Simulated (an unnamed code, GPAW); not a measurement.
# Al chain with one Cl atom in line: current against bias, fitted and tested on a withheld row

System: Al chain with one Cl atom in line, 12 Al and 1 Cl in the cell. Cell as run: a = 9.000, b = 9.000, c = 30.461 Å, angles 90.0, 90.0, 90.0°, 13 atoms.

Method: GPAW LCAO, PAW setups; Landauer transmission from Green's functions with principal layers (ASE), zero bias; GPAW LCAO, PAW setups; Landauer transmission from Green's functions with principal layers (ASE), zero bias (GPAW 26.7.0). Settings shared by all rows: DZP basis, PBE, grid spacing 0.2 Å, smearing width 0.1 eV, energies (-2, 2, 0.05) eV, broadening 0.0001 eV, 1×1×3 SCF mesh, 12 k-points along the leads, period 9.6 Å, temperature 500 K. The geometry was built from estimated bond lengths and not relaxed, so the numbers describe this model structure. The run had no spin polarisation, so a magnetic state, which chains and small molecules with open shells often have, wasn't tested. The currents use the zero-bias T(E) throughout, which holds only while the bias is small against the distance to the nearest feature.

Current through one cell, from the zero-bias transmission. not self-consistent under bias; the bias window is split evenly.

Computed values, one withheld:

| bias (V) | current (μA) |
| --- | --- |
| 0.1 | 12.5 |
| 0.2 | 24.8 |
| 0.5 | 60.8 |
| 1 | 105.8 |
| 1.5 | ? |
| 2 | 154.5 |

Q: Fit the rows given and predict the current at bias = 1.5 V.

**Law.** With a transmission fixed at zero bias and a window split evenly, the current is odd in the bias: the first term is the conductance and the next ones follow the change of the transmission across the window. In symbols, I = c1 V + c3 V³ + c5 V⁵, with current in μA.

**Fit.** Least squares on 5 rows gives c1 = 126.892, c3 = -23.938 and c5 = 2.8819.

| bias (V) | computed | fit | computed − fit |
| --- | --- | --- | --- |
| 0.1 | 12.5 | 12.67 | -0.17 |
| 0.2 | 24.8 | 25.19 | -0.39 |
| 0.5 | 60.8 | 60.54 | 0.26 |
| 1 | 105.8 | 105.84 | -0.04 |
| 2 | 154.5 | 154.50 | 0.00 |

In this fit the linear term is a conductance of 1.64 G₀ (G₀ = 77.48 μS).

**Prediction.** At bias = 1.5 V the law predicts 131.43 μA. The computed value is 128.9 μA, 2.53 below the prediction (1.9 % of it). The row lies between fitted rows, so this is an interpolation. The miss is 11 times the rms residual of the fit, 0.22.

So the prediction fails: the law follows the fitted rows but not this one.

Run time: 39 s on 2 threads of Arm Neoverse V2, shared host (GPAW, transmission, PBE, LCAO, Al12Cl, 13 atoms, k-mesh 1×1×3, basis dzp, transverse mesh 1×1).

[Hosts, paths, dates, database ids (printed as entryN), source tags and the programs' standing remarks are cut or masked in the printed files.]
